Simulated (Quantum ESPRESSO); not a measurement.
# 1T-VSe2, 1 layer: parallel layout and speed, part 2 of 4

Aim: which layout of ranks, pools and threads brings 1T-VSe2, 1 layer to self-consistency fastest, and whether the result stays the same.

Quantum ESPRESSO 7.5; plane-wave DFT, PBE, SSSP efficiency pseudopotentials.

So far. Step 2 (SCF with pw.x: 4 ranks, 4 pools, 1 thread a rank): Inside the slab this potential holds the local part of the pseudopotentials, which can be repulsive at the nuclei; only its value in the vacuum has a meaning of its own.

## Step 3: SCF with pw.x: 4 ranks, 2 pools, 1 thread a rank

Input file c1.in:

```
&control
  prefix = 'c1'
  outdir = './out'
  pseudo_dir = './pseudo'
  calculation = 'scf'
  tprnfor = .true.
/
&system
  ibrav = 0
  nat = 3
  ntyp = 2
  ecutwfc = 45
  ecutrho = 360
  occupations = 'smearing'
  smearing = 'fd'
  degauss = 0.004
  assume_isolated = 'esm'
  esm_bc = 'bc1'
  nspin = 2
  starting_magnetization(2) = 0.17
/
&electrons
  conv_thr = 1e-07
  mixing_beta = 0.4
  electron_maxstep = 120
  mixing_mode = 'local-TF'
/
ATOMIC_SPECIES
  Se  78.9710  Se_pbe_v1.uspp.F.UPF
  V   50.9415  v_pbe_v1.4.uspp.F.UPF
CELL_PARAMETERS angstrom
  3.33000000000000 0.00000000000000 0.00000000000000
  -1.66500000000000 2.88386459460218 0.00000000000000
  0.00000000000000 0.00000000000000 20.49176688798093
ATOMIC_POSITIONS crystal
  Se  0.666666666667 0.333333333333 -0.085199263369
  V   0.000000000000 0.000000000000 0.000000000000
  Se  0.333333333333 0.666666666667 0.085199263369
K_POINTS automatic
  12 12 1 0 0 0
```

The run is started by

```bash
$ OMP_NUM_THREADS=1 mpirun -n 4 pw.x -nk 2 -in c1.in > c1.out
```

Output:

```text
[banner, memory and clock lines left out]
Program PWSCF v.7.5 starts
[...]
Message from routine setup:
[...]
number of electrons       =        25.00
     number of Kohn-Sham states=           17
     kinetic-energy cutoff     =      45.0000  Ry
     charge density cutoff     =     360.0000  Ry
[...]
number of k points=    19  Fermi-Dirac smearing, width (Ry)=  0.0040
[...]
Dense  grid:   152843 G-vectors     FFT dimensions: (  40,  40, 240)
[...]
negative rho (up, down):  5.796E-04 4.074E-04
     Starting wfcs are   18 randomized atomic wfcs
[...]
negative rho (up, down):  3.322E-04 4.570E-04
[...]
estimated scf accuracy    <       0.11583775 Ry
     total magnetization       =     1.11 Bohr mag/cell
     absolute magnetization    =     1.80 Bohr mag/cell
[...]
negative rho (up, down):  1.948E-04 8.039E-04
[...]
estimated scf accuracy    <       0.06564669 Ry
     total magnetization       =     1.00 Bohr mag/cell
     absolute magnetization    =     1.68 Bohr mag/cell
[...]
negative rho (up, down):  1.142E-04 1.577E-03
[...]
estimated scf accuracy    <       0.03251700 Ry
     total magnetization       =     0.91 Bohr mag/cell
     absolute magnetization    =     1.52 Bohr mag/cell
[...]
negative rho (up, down):  2.578E-04 6.018E-04
[...]
estimated scf accuracy    <       0.01144452 Ry
     total magnetization       =     0.80 Bohr mag/cell
     absolute magnetization    =     1.33 Bohr mag/cell
[...]
negative rho (up, down):  2.357E-04 6.238E-04
[...]
estimated scf accuracy    <       0.00532493 Ry
     total magnetization       =     0.82 Bohr mag/cell
     absolute magnetization    =     1.26 Bohr mag/cell
[...]
negative rho (up, down):  1.651E-04 9.544E-04
[...]
estimated scf accuracy    <       0.00295929 Ry
     total magnetization       =     0.84 Bohr mag/cell
     absolute magnetization    =     1.31 Bohr mag/cell
[...]
negative rho (up, down):  2.245E-04 6.313E-04
[...]
estimated scf accuracy    <       0.01191487 Ry
     total magnetization       =     0.80 Bohr mag/cell
     absolute magnetization    =     1.26 Bohr mag/cell
[...]
negative rho (up, down):  2.213E-04 6.336E-04
[...]
estimated scf accuracy    <       0.00740997 Ry
     total magnetization       =     0.78 Bohr mag/cell
     absolute magnetization    =     1.18 Bohr mag/cell
[...]
negative rho (up, down):  2.318E-04 6.229E-04
[...]
estimated scf accuracy    <       0.00792244 Ry
     total magnetization       =     0.78 Bohr mag/cell
     absolute magnetization    =     1.19 Bohr mag/cell
[...]
negative rho (up, down):  7.993E-04 1.172E-03
[...]
estimated scf accuracy    <       0.00116953 Ry
     total magnetization       =     0.76 Bohr mag/cell
     absolute magnetization    =     1.12 Bohr mag/cell
[...]
negative rho (up, down):  6.926E-04 1.050E-03
[...]
estimated scf accuracy    <       0.00883243 Ry
     total magnetization       =     0.74 Bohr mag/cell
     absolute magnetization    =     1.06 Bohr mag/cell
[...]
negative rho (up, down):  1.309E-03 1.691E-03
[...]
estimated scf accuracy    <       0.00048599 Ry
     total magnetization       =     0.76 Bohr mag/cell
     absolute magnetization    =     1.14 Bohr mag/cell
[...]
negative rho (up, down):  9.734E-04 1.330E-03
[...]
estimated scf accuracy    <       0.00005947 Ry
     total magnetization       =     0.75 Bohr mag/cell
     absolute magnetization    =     1.10 Bohr mag/cell
[...]
negative rho (up, down):  5.700E-04 9.011E-04
[...]
estimated scf accuracy    <       0.00001739 Ry
     total magnetization       =     0.74 Bohr mag/cell
     absolute magnetization    =     1.07 Bohr mag/cell
[...]
negative rho (up, down):  4.775E-04 8.036E-04
[...]
estimated scf accuracy    <       0.00001468 Ry
     total magnetization       =     0.74 Bohr mag/cell
     absolute magnetization    =     1.07 Bohr mag/cell
[...]
negative rho (up, down):  4.577E-04 7.839E-04
[...]
estimated scf accuracy    <       0.00000401 Ry
     total magnetization       =     0.74 Bohr mag/cell
     absolute magnetization    =     1.07 Bohr mag/cell
[...]
negative rho (up, down):  4.560E-04 7.824E-04
[...]
estimated scf accuracy    <       0.00000572 Ry
     total magnetization       =     0.74 Bohr mag/cell
     absolute magnetization    =     1.07 Bohr mag/cell
[...]
negative rho (up, down):  4.474E-04 7.731E-04
[...]
estimated scf accuracy    <       0.00000354 Ry
     total magnetization       =     0.74 Bohr mag/cell
     absolute magnetization    =     1.07 Bohr mag/cell
[...]
negative rho (up, down):  4.467E-04 7.708E-04
[...]
estimated scf accuracy    <       0.00000043 Ry
     total magnetization       =     0.74 Bohr mag/cell
     absolute magnetization    =     1.07 Bohr mag/cell
[...]
negative rho (up, down):  4.420E-04 7.659E-04
[...]
the Fermi energy is    -4.9135 ev
!    total energy              =    -232.41235276 Ry
     estimated scf accuracy    <       0.00000002 Ry
     smearing contrib. (-TS)   =      -0.00111978 Ry
     internal energy E=F+TS    =    -232.41123298 Ry
[...]
one-electron contribution =     579.84001251 Ry
     hartree contribution      =    -293.23826251 Ry
     xc contribution           =     -78.87233684 Ry
     ewald contribution        =    -440.14064615 Ry
     total magnetization       =     0.74 Bohr mag/cell
     absolute magnetization    =     1.07 Bohr mag/cell
     convergence has been achieved in  20 iterations
     negative rho (up, down):  4.420E-04 7.659E-04
[...]
Total force =     0.090727     Total SCF correction =     0.000412
[...]
```

Run time: 78 s. Hardware: 4 MPI ranks of Arm Neoverse V1, shared host; peak memory 0.87 GiB.

Read from the output:

```
Fermi energy                                                   : -4.913 eV
site moments                                                   : -0.0617, 0.778, -0.0617 μB
vacuum line at the lower end of the cell, over the Fermi level : 4.913 eV
vacuum line at the upper end of the cell, over the Fermi level : 4.913 eV
```

The program's own clock; routines nest. Time by routine:

| routine | wall time (s) | calls |
| --- | --- | --- |
| PWSCF | 77.47 | 1 |
| electrons | 75.15 | 1 |
| c_bands | 48.13 | 21 |
| cegterg | 44.58 | 399 |
| h_psi | 37.37 | 2224 |
| fftw | 36.31 | 50783 |
| vloc_psi | 33.54 | 2224 |
| sum_band | 15.18 | 21 |
| newd | 5.47 | 21 |
| v_of_rho | 3.32 | 21 |
| mix_rho | 3.27 | 21 |
| calbec | 2.5 | 2699 |
| ffts | 1.99 | 2113 |
| h_psi:calbec | 1.88 | 2224 |

Counted from each run's own zero (the Fermi level), the vacuum level differs from the first run's by -2 meV.

## Step 4: SCF with pw.x: 4 ranks, 1 pool, 1 thread a rank

c2.in, as its differences from the input of step 3:

```diff
@@ -1,3 +1,3 @@
 &control
-  prefix = 'c1'
+  prefix = 'c2'
   outdir = './out'
```

The run is started by

```bash
$ OMP_NUM_THREADS=1 mpirun -n 4 pw.x -nk 1 -in c2.in > c2.out
```

Output:

```text
[banner, memory and clock lines left out]
Program PWSCF v.7.5 starts
[...]
Message from routine setup:
[...]
number of electrons       =        25.00
     number of Kohn-Sham states=           17
     kinetic-energy cutoff     =      45.0000  Ry
     charge density cutoff     =     360.0000  Ry
[...]
number of k points=    19  Fermi-Dirac smearing, width (Ry)=  0.0040
[...]
Dense  grid:   152843 G-vectors     FFT dimensions: (  40,  40, 240)
[...]
negative rho (up, down):  5.796E-04 4.074E-04
     Starting wfcs are   18 randomized atomic wfcs
[...]
negative rho (up, down):  3.322E-04 4.568E-04
[...]
estimated scf accuracy    <       0.11516963 Ry
     total magnetization       =     1.11 Bohr mag/cell
     absolute magnetization    =     1.79 Bohr mag/cell
[...]
negative rho (up, down):  1.951E-04 8.017E-04
[...]
estimated scf accuracy    <       0.06543534 Ry
     total magnetization       =     1.00 Bohr mag/cell
     absolute magnetization    =     1.67 Bohr mag/cell
[...]
negative rho (up, down):  1.152E-04 1.569E-03
[...]
estimated scf accuracy    <       0.03242760 Ry
     total magnetization       =     0.91 Bohr mag/cell
     absolute magnetization    =     1.52 Bohr mag/cell
[...]
negative rho (up, down):  2.567E-04 6.031E-04
[...]
estimated scf accuracy    <       0.01163460 Ry
     total magnetization       =     0.80 Bohr mag/cell
     absolute magnetization    =     1.33 Bohr mag/cell
[...]
negative rho (up, down):  2.381E-04 6.212E-04
[...]
estimated scf accuracy    <       0.00554553 Ry
     total magnetization       =     0.82 Bohr mag/cell
     absolute magnetization    =     1.25 Bohr mag/cell
[...]
negative rho (up, down):  1.657E-04 9.531E-04
[...]
estimated scf accuracy    <       0.00296548 Ry
     total magnetization       =     0.84 Bohr mag/cell
     absolute magnetization    =     1.31 Bohr mag/cell
[...]
negative rho (up, down):  2.260E-04 6.297E-04
[...]
estimated scf accuracy    <       0.01191826 Ry
     total magnetization       =     0.80 Bohr mag/cell
     absolute magnetization    =     1.25 Bohr mag/cell
[...]
negative rho (up, down):  2.223E-04 6.324E-04
[...]
estimated scf accuracy    <       0.00729886 Ry
     total magnetization       =     0.78 Bohr mag/cell
     absolute magnetization    =     1.18 Bohr mag/cell
[...]
negative rho (up, down):  2.342E-04 6.221E-04
[...]
estimated scf accuracy    <       0.00788737 Ry
     total magnetization       =     0.78 Bohr mag/cell
     absolute magnetization    =     1.19 Bohr mag/cell
[...]
negative rho (up, down):  8.133E-04 1.186E-03
[...]
estimated scf accuracy    <       0.00095662 Ry
     total magnetization       =     0.75 Bohr mag/cell
     absolute magnetization    =     1.12 Bohr mag/cell
[...]
negative rho (up, down):  6.623E-04 1.025E-03
[...]
estimated scf accuracy    <       0.00967291 Ry
     total magnetization       =     0.73 Bohr mag/cell
     absolute magnetization    =     1.06 Bohr mag/cell
[...]
negative rho (up, down):  1.320E-03 1.705E-03
[...]
estimated scf accuracy    <       0.00047632 Ry
     total magnetization       =     0.76 Bohr mag/cell
     absolute magnetization    =     1.13 Bohr mag/cell
[...]
negative rho (up, down):  8.799E-04 1.238E-03
[...]
estimated scf accuracy    <       0.00004940 Ry
     total magnetization       =     0.75 Bohr mag/cell
     absolute magnetization    =     1.10 Bohr mag/cell
[...]
negative rho (up, down):  6.100E-04 9.431E-04
[...]
estimated scf accuracy    <       0.00003221 Ry
     total magnetization       =     0.74 Bohr mag/cell
     absolute magnetization    =     1.07 Bohr mag/cell
[...]
negative rho (up, down):  4.895E-04 8.172E-04
[...]
estimated scf accuracy    <       0.00000301 Ry
     total magnetization       =     0.74 Bohr mag/cell
     absolute magnetization    =     1.07 Bohr mag/cell
[...]
negative rho (up, down):  4.404E-04 7.640E-04
[...]
estimated scf accuracy    <       0.00000308 Ry
     total magnetization       =     0.74 Bohr mag/cell
     absolute magnetization    =     1.07 Bohr mag/cell
[...]
negative rho (up, down):  4.383E-04 7.617E-04
[...]
estimated scf accuracy    <       0.00000271 Ry
     total magnetization       =     0.74 Bohr mag/cell
     absolute magnetization    =     1.07 Bohr mag/cell
[...]
negative rho (up, down):  4.399E-04 7.633E-04
[...]
estimated scf accuracy    <       0.00000024 Ry
     total magnetization       =     0.74 Bohr mag/cell
     absolute magnetization    =     1.07 Bohr mag/cell
[...]
negative rho (up, down):  4.434E-04 7.669E-04
[...]
estimated scf accuracy    <       0.00000105 Ry
     total magnetization       =     0.74 Bohr mag/cell
     absolute magnetization    =     1.07 Bohr mag/cell
[...]
negative rho (up, down):  4.426E-04 7.660E-04
[...]
estimated scf accuracy    <       0.00000015 Ry
     total magnetization       =     0.74 Bohr mag/cell
     absolute magnetization    =     1.07 Bohr mag/cell
[...]
negative rho (up, down):  4.421E-04 7.657E-04
[...]
the Fermi energy is    -4.9159 ev
!    total energy              =    -232.41235278 Ry
     estimated scf accuracy    <       0.00000010 Ry
     smearing contrib. (-TS)   =      -0.00112029 Ry
     internal energy E=F+TS    =    -232.41123249 Ry
[...]
one-electron contribution =     579.83914682 Ry
     hartree contribution      =    -293.23751935 Ry
     xc contribution           =     -78.87221381 Ry
     ewald contribution        =    -440.14064615 Ry
     total magnetization       =     0.74 Bohr mag/cell
     absolute magnetization    =     1.07 Bohr mag/cell
     convergence has been achieved in  21 iterations
     negative rho (up, down):  4.421E-04 7.657E-04
[...]
Total force =     0.090587     Total SCF correction =     0.000897
[...]
```

Elapsed: 81 s, on 4 MPI ranks; peak memory 0.8 GiB; 5.4 min of CPU time.

This step gave:

```
Fermi energy                                                   : -4.916 eV
site moments                                                   : -0.0615, 0.777, -0.0615 μB
vacuum line at the lower end of the cell, over the Fermi level : 4.916 eV
vacuum line at the upper end of the cell, over the Fermi level : 4.916 eV
```

The program's own clock; routines nest. Time by routine:

| routine | wall time (s) | calls |
| --- | --- | --- |
| PWSCF | 80.87 | 1 |
| electrons | 78.79 | 1 |
| c_bands | 53.35 | 22 |
| cegterg | 51.68 | 836 |
| h_psi | 42.74 | 4730 |
| fftw | 41.32 | 110978 |
| vloc_psi | 38.47 | 4730 |
| sum_band | 16.21 | 22 |
| newd | 5.81 | 22 |
| calbec | 2.79 | 5718 |
| h_psi:calbec | 2.13 | 4730 |
| add_vuspsi | 2.01 | 4730 |
| s_psi | 1.98 | 4730 |
| mix_rho | 1.86 | 22 |

Counted from each run's own zero (the Fermi level), the vacuum level differs from the first run's by +1 meV.

## Step 5: Self-consistent run: 2 ranks, 2 pools, 2 threads a rank

c3.in, as its differences from the input of step 4:

```diff
@@ -1,3 +1,3 @@
 &control
-  prefix = 'c2'
+  prefix = 'c3'
   outdir = './out'
```

The run is started by

```bash
$ OMP_NUM_THREADS=2 mpirun -n 2 pw.x -nk 2 -in c3.in > c3.out
```

Output:

```text
[banner, memory and clock lines left out]
Program PWSCF v.7.5 starts
[...]
Message from routine setup:
[...]
number of electrons       =        25.00
     number of Kohn-Sham states=           17
     kinetic-energy cutoff     =      45.0000  Ry
     charge density cutoff     =     360.0000  Ry
[...]
number of k points=    19  Fermi-Dirac smearing, width (Ry)=  0.0040
[...]
Dense  grid:   152843 G-vectors     FFT dimensions: (  40,  40, 240)
[...]
negative rho (up, down):  5.796E-04 4.074E-04
     Starting wfcs are   18 randomized atomic wfcs
[...]
negative rho (up, down):  3.321E-04 4.570E-04
[...]
estimated scf accuracy    <       0.11552682 Ry
     total magnetization       =     1.11 Bohr mag/cell
     absolute magnetization    =     1.80 Bohr mag/cell
[...]
negative rho (up, down):  1.967E-04 7.911E-04
[...]
estimated scf accuracy    <       0.06525053 Ry
     total magnetization       =     1.00 Bohr mag/cell
     absolute magnetization    =     1.68 Bohr mag/cell
[...]
negative rho (up, down):  1.149E-04 1.571E-03
[...]
estimated scf accuracy    <       0.03294725 Ry
     total magnetization       =     0.91 Bohr mag/cell
     absolute magnetization    =     1.52 Bohr mag/cell
[...]
negative rho (up, down):  2.611E-04 5.980E-04
[...]
estimated scf accuracy    <       0.01165661 Ry
     total magnetization       =     0.80 Bohr mag/cell
     absolute magnetization    =     1.33 Bohr mag/cell
[...]
negative rho (up, down):  2.349E-04 6.249E-04
[...]
estimated scf accuracy    <       0.00552582 Ry
     total magnetization       =     0.82 Bohr mag/cell
     absolute magnetization    =     1.25 Bohr mag/cell
[...]
negative rho (up, down):  1.615E-04 9.824E-04
[...]
estimated scf accuracy    <       0.00300968 Ry
     total magnetization       =     0.84 Bohr mag/cell
     absolute magnetization    =     1.31 Bohr mag/cell
[...]
negative rho (up, down):  2.227E-04 6.327E-04
[...]
estimated scf accuracy    <       0.01267612 Ry
     total magnetization       =     0.80 Bohr mag/cell
     absolute magnetization    =     1.26 Bohr mag/cell
[...]
negative rho (up, down):  2.206E-04 6.343E-04
[...]
estimated scf accuracy    <       0.00793658 Ry
     total magnetization       =     0.78 Bohr mag/cell
     absolute magnetization    =     1.18 Bohr mag/cell
[...]
negative rho (up, down):  2.261E-04 6.266E-04
[...]
estimated scf accuracy    <       0.00826355 Ry
     total magnetization       =     0.78 Bohr mag/cell
     absolute magnetization    =     1.19 Bohr mag/cell
[...]
negative rho (up, down):  8.071E-04 1.170E-03
[...]
estimated scf accuracy    <       0.00407247 Ry
     total magnetization       =     0.76 Bohr mag/cell
     absolute magnetization    =     1.15 Bohr mag/cell
[...]
negative rho (up, down):  5.144E-04 8.822E-04
[...]
estimated scf accuracy    <       0.00704269 Ry
     total magnetization       =     0.74 Bohr mag/cell
     absolute magnetization    =     1.07 Bohr mag/cell
[...]
negative rho (up, down):  1.055E-03 1.434E-03
[...]
estimated scf accuracy    <       0.00229613 Ry
     total magnetization       =     0.76 Bohr mag/cell
     absolute magnetization    =     1.14 Bohr mag/cell
[...]
negative rho (up, down):  1.193E-03 1.564E-03
[...]
estimated scf accuracy    <       0.00039483 Ry
     total magnetization       =     0.75 Bohr mag/cell
     absolute magnetization    =     1.12 Bohr mag/cell
[...]
negative rho (up, down):  8.737E-04 1.223E-03
[...]
estimated scf accuracy    <       0.00011721 Ry
     total magnetization       =     0.75 Bohr mag/cell
     absolute magnetization    =     1.10 Bohr mag/cell
[...]
negative rho (up, down):  4.428E-04 7.758E-04
[...]
estimated scf accuracy    <       0.00029918 Ry
     total magnetization       =     0.74 Bohr mag/cell
     absolute magnetization    =     1.08 Bohr mag/cell
[...]
negative rho (up, down):  4.547E-04 7.811E-04
[...]
estimated scf accuracy    <       0.00016607 Ry
     total magnetization       =     0.75 Bohr mag/cell
     absolute magnetization    =     1.09 Bohr mag/cell
[...]
negative rho (up, down):  4.492E-04 7.742E-04
[...]
estimated scf accuracy    <       0.00004021 Ry
     total magnetization       =     0.74 Bohr mag/cell
     absolute magnetization    =     1.08 Bohr mag/cell
[...]
negative rho (up, down):  4.334E-04 7.565E-04
[...]
estimated scf accuracy    <       0.00000163 Ry
     total magnetization       =     0.74 Bohr mag/cell
     absolute magnetization    =     1.08 Bohr mag/cell
[...]
negative rho (up, down):  4.469E-04 7.710E-04
[...]
estimated scf accuracy    <       0.00000234 Ry
     total magnetization       =     0.74 Bohr mag/cell
     absolute magnetization    =     1.08 Bohr mag/cell
[...]
negative rho (up, down):  4.541E-04 7.788E-04
[...]
estimated scf accuracy    <       0.00000131 Ry
     total magnetization       =     0.74 Bohr mag/cell
     absolute magnetization    =     1.08 Bohr mag/cell
[...]
negative rho (up, down):  4.438E-04 7.685E-04
[...]
estimated scf accuracy    <       0.00000049 Ry
     total magnetization       =     0.74 Bohr mag/cell
     absolute magnetization    =     1.08 Bohr mag/cell
[...]
negative rho (up, down):  4.418E-04 7.662E-04
[...]
the Fermi energy is    -4.9146 ev
!    total energy              =    -232.41235275 Ry
     estimated scf accuracy    <       0.00000006 Ry
     smearing contrib. (-TS)   =      -0.00111885 Ry
     internal energy E=F+TS    =    -232.41123390 Ry
[...]
one-electron contribution =     579.84310432 Ry
     hartree contribution      =    -293.24134554 Ry
     xc contribution           =     -78.87234654 Ry
     ewald contribution        =    -440.14064615 Ry
     total magnetization       =     0.74 Bohr mag/cell
     absolute magnetization    =     1.08 Bohr mag/cell
     convergence has been achieved in  22 iterations
     negative rho (up, down):  4.418E-04 7.662E-04
[...]
Total force =     0.090440     Total SCF correction =     0.000536
[...]
```

The job ended after 4.6 min (2 MPI ranks; peak memory 0.79 GiB).

This step gave:

| Item | Value |
| --- | --- |
| Fermi energy | -4.915 eV |
| absolute magnetization | 1.08 μB |
| site moments | -0.0619, 0.7791, -0.0619 μB |
| vacuum line at the lower end of the cell, over the Fermi level | 4.915 eV |
| vacuum line at the upper end of the cell, over the Fermi level | 4.915 eV |

The program's own clock; routines nest. Time by routine:

| routine | wall time (s) | calls |
| --- | --- | --- |
| PWSCF | 273.7 | 1 |
| electrons | 268.2 | 1 |
| fftw | 201.5 | 54243 |
| c_bands | 192 | 23 |
| cegterg | 181.8 | 437 |
| h_psi | 175.4 | 2125 |
| vloc_psi | 171 | 2125 |
| sum_band | 56.04 | 23 |
| newd | 11.26 | 23 |
| v_of_rho | 4.97 | 23 |
| mix_rho | 4.32 | 23 |
| init_run | 4.12 | 1 |
| calbec | 2.88 | 2638 |
| wfcinit | 2.8 | 1 |

Counted from each run's own zero (the Fermi level), the vacuum level differs from the first run's by -1 meV.

(Continued in part 3 of 4.)

[Logs are printed without paths, hosts, clocks, repeated set-up lines and the standing remarks that a program may print on its own settings, such as how far it seeks lower states.]

[Hosts, paths, dates, database ids (printed as entryN), source tags and the programs' standing remarks are cut or masked in the printed files.]

[Maps of the electrostatic potential energy from the unnamed code leave out the sawtooth potential of an applied field or a dipole correction, so their vacuum need not be flat; planar profiles and work functions include it.]
